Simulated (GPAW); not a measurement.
# In2O2 monolayer in an electric field

Wanted: the out-of-plane polarisability of In2O2 monolayer.

Main program and level: GPAW 26.7.0; GPAW, PAW setups; layer in a repeated cell with vacuum, relaxation of atoms and in-plane cell, in the first sound run; inputs show where later runs differ.

## Step 1: The starting structure

The cell holds 4 atoms: 2 O and 2 In. Cell: a = 3.292 Å, b = 3.292 Å, c = 22.674 Å, α = 90.0°, β = 90.0°, γ = 120.0°. Vacuum lies along c.

## Step 2: Relaxing the atoms

Forces are removed first; all later runs use this geometry.

Input file run.py:

```python
import json
import numpy as np
from ase import Atoms
from ase.filters import FrechetCellFilter
from ase.optimize import BFGS
from gpaw import GPAW, PW

slab = Atoms(
    ['O', 'In', 'In', 'O'],
    positions=[
        [-0.00000, 1.90041, 9.00000],
        [0.00000, 0.00000, 9.91682],
        [0.00000, 0.00000, 12.75682],
        [-0.00000, 1.90041, 13.67364]],
    cell=[[3.2916, 0.0, 0.0], [-1.6458, 2.85061, 0.0], [0.0, 0.0, 22.6736]],
    pbc=[True, True, True])

slab.calc = GPAW(mode=PW(600), xc='PBE', kpts={'size': (12, 12, 1), 'gamma': True},
                 occupations={'name': 'fermi-dirac', 'width': 0.05}, nbands='160%',
                 convergence={'density': 1e-05}, maxiter=200,
                 symmetry={'tolerance': 1e-3}, txt='slab.txt')
result = {}
# The in-plane cell is free; stress needs a cell that repeats along all three vectors
path = []
opt = BFGS(FrechetCellFilter(slab, mask=[1, 1, 0, 0, 0, 1]), maxstep=0.2)
opt.attach(lambda: path.append((slab.get_potential_energy(), slab.positions.tolist(), slab.get_forces().tolist())))
result['relaxed'] = bool(opt.run(fmax=0.02, steps=45))
result['path'] = path
result['cell'] = slab.cell.tolist()
print('in-plane lattice', slab.cell.cellpar().round(4)[[0, 1, 5]])
energy = slab.get_potential_energy()
fermi = slab.calc.get_fermi_level()
v = slab.calc.get_electrostatic_potential().mean((0, 1)) - fermi
n = slab.calc.get_pseudo_density().mean((0, 1))
L = slab.cell[2, 2]
z = np.arange(len(v)) * L / len(v)
low, high = slab.positions[:, 2].min(), slab.positions[:, 2].max()
below, above = np.interp([low - 6.8, high + 6.8], z, v)
slopes = [np.interp(x, z, np.gradient(v, z)) for x in (low - 6.8, high + 6.8)]
eps = np.array([[slab.calc.get_eigenvalues(k, s) for k in range(len(slab.calc.get_ibz_k_points()))]
                for s in range(slab.calc.get_number_of_spins())]) - fermi
top, bottom = eps[eps < 0].max(), eps[eps > 0].min()
dipole = slab.get_dipole_moment()[2]
print(f'energy {energy:.4f} eV, Fermi level {fermi:.4f} eV, dipole {dipole:.5f} e A')
print(f'potential 6.8 A off the faces, from the Fermi level: lower {below:.4f} eV, upper {above:.4f} eV')
print(f'slope of the potential there: lower {slopes[0]:.5f}, upper {slopes[1]:.5f} eV/A')
print(f'nearest levels on the mesh: {top:.4f} and {bottom:.4f} eV')
print('magnetic moment', round(slab.get_magnetic_moment(), 3))
result.update(energy=energy, fermi=fermi, dipole=dipole, below=below, above=above, slopes=slopes, edges=[top, bottom],
              z=z.tolist(), v=v.tolist(), n=n.tolist(), positions=slab.positions.tolist(),
              forces=slab.get_forces(apply_constraint=False).tolist(), moments=slab.get_magnetic_moments().tolist())
json.dump(result, open('result.json', 'w'))
```

The run is started by

```sh
> OMP_NUM_THREADS=1 OPENBLAS_NUM_THREADS=1 python run.py
```

The log of the run:

```text
Step          Energy          fmax
BFGS:    0      -20.011852        0.636311
BFGS:    1      -20.031680        0.592436
BFGS:    2      -20.169412        0.208322
BFGS:    3      -20.175542        0.188565
BFGS:    4      -20.185994        0.128681
BFGS:    5      -20.189913        0.150024
BFGS:    6      -20.191511        0.143448
BFGS:    7      -20.191399        0.100534
BFGS:    8      -20.190814        0.049486
BFGS:    9      -20.191155        0.008261
in-plane lattice [  3.3978   3.3978 120.    ]
energy -20.1911 eV, Fermi level -2.8036 eV, dipole 0.00048 e A
potential 6.8 A off the faces, from the Fermi level: lower 6.2849 eV, upper 6.2831 eV
slope of the potential there: lower 0.00020, upper 0.00059 eV/A
nearest levels on the mesh: -0.2904 and 0.1954 eV
magnetic moment 0.0
```

Run time: 11 min. Hardware: 1 thread of Arm Neoverse V1, shared host; peak memory 0.63 GiB.

This step gave:

```
dipole along the normal                    : 4.77e-4 e·Å
levels nearest the Fermi level on the mesh : -0.2904, 0.1954 eV from the Fermi level
```

The electrostatic potential energy of an electron (without an applied field's), less the Fermi level, planar mean by z:

z (Å), electrostatic potential energy of an electron (without an applied field's), less the Fermi level, planar mean (eV) and a bar from the least value:
```
        0        6.3 ##############################
        1        6.3 ##############################
        2        6.3 ##############################
        3        6.3 ##############################
        4        6.3 ##############################
        5        6.3 ##############################
        6        6.3 ##############################
        7        6.3 ##############################
        8        5.7 #############################
        9       -8.5 ###########
       10      -17.6 
       11        1.4 ########################
       12       -2.2 ###################
       13      -15.8 ##
       14        0.6 #######################
       15        6.1 ##############################
       16        6.3 ##############################
       17        6.3 ##############################
       18        6.3 ##############################
       19        6.3 ##############################
       20        6.3 ##############################
       21        6.3 ##############################
       22        6.3 ##############################
```

Table of pseudo valence density, planar mean by z:

| z (Å) | pseudo valence density, planar mean (e/Å³) |
| --- | --- |
| 6 | 4.7e-5 |
| 7 | 0.00117 |
| 8 | 0.0364 |
| 9 | 0.772 |
| 10 | 1.29 |
| 11 | 0.129 |
| 12 | 0.237 |
| 13 | 1.17 |
| 14 | 0.400 |
| 15 | 0.0114 |
| 16 | 4.1e-4 |
| 17 | 1.7e-5 |

The relaxation lowered the energy of the cell by 0.179 eV (energies extrapolated to zero smearing; the optimiser's log prints free energies). The largest force left on a free atom is 0.0083 eV/Å.

## Step 3: The slab's potential

With the geometry fixed, the planar mean of the potential gives the vacuum level on each side.

This step: GPAW, PAW setups; slab in vacuum (GPAW 26.7.0).

The cell differs from the one that the last finished run ended in (c 22.674 → 22.485 Å).

run.py: that of step 2 with these lines changed.

```diff
@@ -3,4 +3,2 @@
 from ase import Atoms
-from ase.filters import FrechetCellFilter
-from ase.optimize import BFGS
 from gpaw import GPAW, PW
@@ -10,22 +8,15 @@
     positions=[
-        [-0.00000, 1.90041, 9.00000],
-        [0.00000, 0.00000, 9.91682],
-        [0.00000, 0.00000, 12.75682],
-        [-0.00000, 1.90041, 13.67364]],
-    cell=[[3.2916, 0.0, 0.0], [-1.6458, 2.85061, 0.0], [0.0, 0.0, 22.6736]],
-    pbc=[True, True, True])
+        [0.00000, 1.96175, 9.00000],
+        [-0.00000, -0.00000, 9.81929],
+        [-0.00000, -0.00000, 12.66619],
+        [0.00000, 1.96175, 13.48548]],
+    cell=[[3.39784, -0.0, 0.0], [-1.69892, 2.94262, 0.0], [0.0, 0.0, 22.4855]],
+    pbc=[True, True, False])
 
-slab.calc = GPAW(mode=PW(600), xc='PBE', kpts={'size': (12, 12, 1), 'gamma': True},
+slab.calc = GPAW(mode=PW(500), xc='PBE', kpts={'size': (12, 12, 1), 'gamma': True},
                  occupations={'name': 'fermi-dirac', 'width': 0.05}, nbands='160%',
                  convergence={'density': 1e-05}, maxiter=200,
+                 poissonsolver={'dipolelayer': 'xy'},
                  symmetry={'tolerance': 1e-3}, txt='slab.txt')
 result = {}
-# The in-plane cell is free; stress needs a cell that repeats along all three vectors
-path = []
-opt = BFGS(FrechetCellFilter(slab, mask=[1, 1, 0, 0, 0, 1]), maxstep=0.2)
-opt.attach(lambda: path.append((slab.get_potential_energy(), slab.positions.tolist(), slab.get_forces().tolist())))
-result['relaxed'] = bool(opt.run(fmax=0.02, steps=45))
-result['path'] = path
-result['cell'] = slab.cell.tolist()
-print('in-plane lattice', slab.cell.cellpar().round(4)[[0, 1, 5]])
 energy = slab.get_potential_energy()
```

The log of the run:

```text
energy -19.4766 eV, Fermi level -2.7767 eV, dipole -0.00034 e A
potential 6.8 A off the faces, from the Fermi level: lower 6.2858 eV, upper 6.2902 eV
slope of the potential there: lower -0.00041, upper 0.00041 eV/A
nearest levels on the mesh: -0.2857 and 0.1903 eV
magnetic moment 0.0
```

It took 61 s on 1 thread; peak memory 0.26 GiB.

This step gave:

| Property | Result |
| --- | --- |
| dipole along the normal | -3.36e-4 e·Å |
| levels nearest the Fermi level on the mesh | -0.2857, 0.1903 eV from the Fermi level |
| upper work function | 6.290 eV |
| lower work function | 6.286 eV |
| upper ionisation energy | 6.576 eV |

Electrostatic potential energy of an electron (without an applied field's), less the Fermi level, planar mean against z:

| z (Å) | electrostatic potential energy of an electron (without an applied field's), less the Fermi level, planar mean (eV) |
| --- | --- |
| 0 | 6.29 |
| 1 | 6.29 |
| 2 | 6.29 |
| 3 | 6.29 |
| 4 | 6.28 |
| 5 | 6.28 |
| 6 | 6.28 |
| 7 | 6.25 |
| 8 | 5.54 |
| 9 | -10.5 |
| 10 | -16.1 |
| 11 | 1.95 |
| 12 | -3.95 |
| 13 | -14.2 |
| 14 | 2.18 |
| 15 | 6.15 |
| 16 | 6.28 |
| 17 | 6.29 |
| 18 | 6.29 |
| 19 | 6.29 |
| 20 | 6.29 |
| 21 | 6.29 |
| 22 | 6.29 |

The pseudo valence density, planar mean by z:

| z (Å) | pseudo valence density, planar mean (e/Å³) |
| --- | --- |
| 6 | 6.6e-5 |
| 7 | 0.00164 |
| 8 | 0.0518 |
| 9 | 0.845 |
| 10 | 1.13 |
| 11 | 0.117 |
| 12 | 0.291 |
| 13 | 1.05 |
| 14 | 0.299 |
| 15 | 0.00807 |
| 16 | 3.1e-4 |
| 17 | 1.4e-5 |

The layer is gapped, so the Fermi level lies somewhere inside the gap, set by smearing and numerics, and these work functions are no property of the material; the band edges below the vacuum level are. The potential is flat to 4.1e-4 eV/Å where it is read, so the vacuum is wide enough.

## Step 4: Field on

A uniform field along the normal polarises the slab; the atoms stay fixed, so this is the electronic response alone.

run.py: that of step 3 with these lines changed.

```diff
@@ -4,2 +4,3 @@
 from gpaw import GPAW, PW
+from gpaw.external import ConstantElectricField
 
@@ -19,2 +20,3 @@
                  poissonsolver={'dipolelayer': 'xy'},
+                 external=ConstantElectricField(-0.2, [0, 0, 1]),
                  symmetry={'tolerance': 1e-3}, txt='slab.txt')
```

The log of the run:

```text
energy -19.4828 eV, Fermi level -2.7780 eV, dipole -0.06129 e A
potential 6.8 A off the faces, from the Fermi level: lower 5.7353 eV, upper 6.8445 eV
slope of the potential there: lower -0.00042, upper 0.00042 eV/A
nearest levels on the mesh: -0.2860 and 0.1905 eV
magnetic moment 0.0
```

The job ended after 4 min (1 thread; peak memory 0.54 GiB).

This step gave:

| Item | Value |
| --- | --- |
| dipole along the normal | -0.06129 e·Å |
| levels nearest the Fermi level on the mesh | -0.2860, 0.1905 eV from the Fermi level |
| potential below the slab, the applied field's own ramp left out | 5.735 eV from the Fermi level |
| potential above the slab, the applied field's own ramp left out | 6.845 eV from the Fermi level |

The electrostatic potential energy of an electron (without an applied field's), less the Fermi level, planar mean by z:

| z (Å) | electrostatic potential energy of an electron (without an applied field's), less the Fermi level, planar mean (eV) |
| --- | --- |
| 0 | 6.29 |
| 1 | 5.74 |
| 2 | 5.74 |
| 3 | 5.73 |
| 4 | 5.73 |
| 5 | 5.73 |
| 6 | 5.73 |
| 7 | 5.71 |
| 8 | 5.01 |
| 9 | -11.0 |
| 10 | -16.3 |
| 11 | 1.90 |
| 12 | -3.80 |
| 13 | -13.8 |
| 14 | 2.66 |
| 15 | 6.70 |
| 16 | 6.83 |
| 17 | 6.84 |
| 18 | 6.84 |
| 19 | 6.84 |
| 20 | 6.84 |
| 21 | 6.84 |
| 22 | 6.84 |

Force by atom:

| atom | x (eV/Å) | y (eV/Å) | z (eV/Å) | size |
| --- | --- | --- | --- | --- |
| O1 | 0.0004 | -0.0003 | 0.0699 | 0.0699 |
| In2 | -0.0004 | 0.0003 | -0.0568 | 0.0568 |
| In3 | -0.0004 | 0.0003 | -0.0800 | 0.0800 |
| O4 | 0.0004 | -0.0003 | 0.0671 | 0.0671 |

The dipole is now -0.0613 e Å, against -3.4e-4 in the run without a field.

## Step 5: In a field

run.py: that of step 4 with these lines changed.

```diff
@@ -20,3 +20,3 @@
                  poissonsolver={'dipolelayer': 'xy'},
-                 external=ConstantElectricField(-0.2, [0, 0, 1]),
+                 external=ConstantElectricField(-0.1, [0, 0, 1]),
                  symmetry={'tolerance': 1e-3}, txt='slab.txt')
```

The log of the run:

```text
energy -19.4782 eV, Fermi level -2.7772 eV, dipole -0.03064 e A
potential 6.8 A off the faces, from the Fermi level: lower 6.0114 eV, upper 6.5659 eV
slope of the potential there: lower -0.00042, upper 0.00042 eV/A
nearest levels on the mesh: -0.2858 and 0.1903 eV
magnetic moment 0.0
```

Wall time 4 min (1 thread); peak memory 0.54 GiB.

Numbers from this step:

```yaml
dipole_along_the_normal: -0.03064 e·Å
levels_nearest_the_fermi_level_on_the_mesh: -0.2858, 0.1903 eV from the Fermi level
potential_below_the_slab_the_applied_field_s_own_ramp_left_out: 6.011 eV from the Fermi level
potential_above_the_slab_the_applied_field_s_own_ramp_left_out: 6.566 eV from the Fermi level
```

Table of electrostatic potential energy of an electron (without an applied field's), less the Fermi level, planar mean by z:

| z (Å) | electrostatic potential energy of an electron (without an applied field's), less the Fermi level, planar mean (eV) |
| --- | --- |
| 0 | 6.29 |
| 1 | 6.01 |
| 2 | 6.01 |
| 3 | 6.01 |
| 4 | 6.01 |
| 5 | 6.01 |
| 6 | 6.01 |
| 7 | 5.98 |
| 8 | 5.28 |
| 9 | -10.8 |
| 10 | -16.2 |
| 11 | 1.92 |
| 12 | -3.87 |
| 13 | -14.0 |
| 14 | 2.42 |
| 15 | 6.43 |
| 16 | 6.56 |
| 17 | 6.56 |
| 18 | 6.56 |
| 19 | 6.57 |
| 20 | 6.57 |
| 21 | 6.57 |
| 22 | 6.57 |

The dipole is now -0.0306 e Å, against -3.4e-4 in the run without a field.

## Step 6: Field on

run.py: that of step 5 with these lines changed.

```diff
@@ -20,3 +20,3 @@
                  poissonsolver={'dipolelayer': 'xy'},
-                 external=ConstantElectricField(-0.1, [0, 0, 1]),
+                 external=ConstantElectricField(-0.05, [0, 0, 1]),
                  symmetry={'tolerance': 1e-3}, txt='slab.txt')
```

The log of the run:

```text
energy -19.4770 eV, Fermi level -2.7770 eV, dipole -0.01533 e A
potential 6.8 A off the faces, from the Fermi level: lower 6.1497 eV, upper 6.4270 eV
slope of the potential there: lower -0.00042, upper 0.00042 eV/A
nearest levels on the mesh: -0.2858 and 0.1903 eV
magnetic moment 0.0
```

The job ended after 4 min (1 thread; peak memory 0.54 GiB).

The electrostatic potential energy of an electron (without an applied field's), less the Fermi level, planar mean by z:

z (Å), electrostatic potential energy of an electron (without an applied field's), less the Fermi level, planar mean (eV) and a bar from the least value:
```
        0        6.3 ##############################
        1        6.2 ##############################
        2        6.1 ##############################
        3        6.1 ##############################
        4        6.1 ##############################
        5        6.1 ##############################
        6        6.1 ##############################
        7        6.1 ##############################
        8        5.4 #############################
        9      -10.6 #######
       10      -16.2 
       11        1.9 ########################
       12       -3.9 ################
       13      -14.1 ###
       14        2.3 #########################
       15        6.3 ##############################
       16        6.4 ##############################
       17        6.4 ##############################
       18        6.4 ##############################
       19        6.4 ##############################
       20        6.4 ##############################
       21        6.4 ##############################
       22        6.4 ##############################
```

## Step 7: Field on

run.py: that of step 6 with these lines changed.

```diff
@@ -20,3 +20,3 @@
                  poissonsolver={'dipolelayer': 'xy'},
-                 external=ConstantElectricField(-0.05, [0, 0, 1]),
+                 external=ConstantElectricField(0.05, [0, 0, 1]),
                  symmetry={'tolerance': 1e-3}, txt='slab.txt')
```

The log of the run:

```text
energy -19.4770 eV, Fermi level -2.7770 eV, dipole 0.01533 e A
potential 6.8 A off the faces, from the Fermi level: lower 6.4270 eV, upper 6.1497 eV
slope of the potential there: lower -0.00042, upper 0.00042 eV/A
nearest levels on the mesh: -0.2858 and 0.1903 eV
magnetic moment 0.0
```

Wall time 4 min (1 thread); peak memory 0.54 GiB.

Table of electrostatic potential energy of an electron (without an applied field's), less the Fermi level, planar mean by z:

| z (Å) | electrostatic potential energy of an electron (without an applied field's), less the Fermi level, planar mean (eV) |
| --- | --- |
| 0.0 | 6.29 |
| 0.5 | 6.43 |
| 1.0 | 6.43 |
| 1.5 | 6.43 |
| 2.0 | 6.43 |
| 2.5 | 6.43 |
| 3.0 | 6.43 |
| 3.5 | 6.43 |
| 4.0 | 6.43 |
| 4.5 | 6.43 |
| 5.0 | 6.43 |
| 5.5 | 6.42 |
| 6.0 | 6.42 |
| 6.5 | 6.42 |
| 7.0 | 6.39 |
| 7.5 | 6.28 |
| 8.0 | 5.67 |
| 8.5 | 2.09 |
| 9.0 | -10.4 |
| 9.5 | -14.3 |
| 10.0 | -16.0 |
| 10.5 | -3.62 |
| 11.0 | 1.96 |
| 11.5 | 1.87 |
| 12.0 | -3.98 |
| 12.5 | -16.4 |
| 13.0 | -14.2 |
| 13.5 | -10.4 |
| 14.0 | 2.06 |
| 14.5 | 5.45 |
| 15.0 | 6.02 |
| 15.5 | 6.12 |
| 16.0 | 6.14 |
| 16.5 | 6.15 |
| 17.0 | 6.15 |
| 17.5 | 6.15 |
| 18.0 | 6.15 |
| 18.5 | 6.15 |
| 19.0 | 6.15 |
| 19.5 | 6.15 |
| 20.0 | 6.15 |
| 20.5 | 6.15 |
| 21.0 | 6.15 |
| 21.5 | 6.15 |
| 22.0 | 6.15 |

## Step 8: Field on

run.py: that of step 7 with these lines changed.

```diff
@@ -20,3 +20,3 @@
                  poissonsolver={'dipolelayer': 'xy'},
-                 external=ConstantElectricField(0.05, [0, 0, 1]),
+                 external=ConstantElectricField(0.1, [0, 0, 1]),
                  symmetry={'tolerance': 1e-3}, txt='slab.txt')
```

The log of the run:

```text
energy -19.4782 eV, Fermi level -2.7772 eV, dipole 0.03064 e A
potential 6.8 A off the faces, from the Fermi level: lower 6.5659 eV, upper 6.0114 eV
slope of the potential there: lower -0.00042, upper 0.00042 eV/A
nearest levels on the mesh: -0.2858 and 0.1903 eV
magnetic moment 0.0
```

Run time: 4.1 min. Hardware: 1 thread; peak memory 0.54 GiB.

Table of electrostatic potential energy of an electron (without an applied field's), less the Fermi level, planar mean by z:

z (Å), electrostatic potential energy of an electron (without an applied field's), less the Fermi level, planar mean (eV) and a bar from the least value:
```
        0        6.3 ##############################
        1        6.6 ##############################
        2        6.6 ##############################
        3        6.6 ##############################
        4        6.6 ##############################
        5        6.6 ##############################
        6        6.6 ##############################
        7        6.5 ##############################
        8        5.8 #############################
        9      -10.3 ########
       10      -16.0 
       11        2.0 ########################
       12       -4.0 ################
       13      -14.3 ##
       14        1.9 ########################
       15        5.9 #############################
       16        6.0 #############################
       17        6.0 #############################
       18        6.0 #############################
       19        6.0 #############################
       20        6.0 #############################
       21        6.0 #############################
       22        6.0 #############################
```

The dipole is now 0.0306 e Å, against -3.4e-4 in the run without a field.

[end of part 1 of 2]

[Logs are printed without paths, hosts, clocks, repeated set-up lines and the standing remarks that a program may print on its own settings, such as how far it seeks lower states.]

[Hosts, paths, dates, database ids (printed as entryN), source tags and the programs' standing remarks are cut or masked in the printed files.]
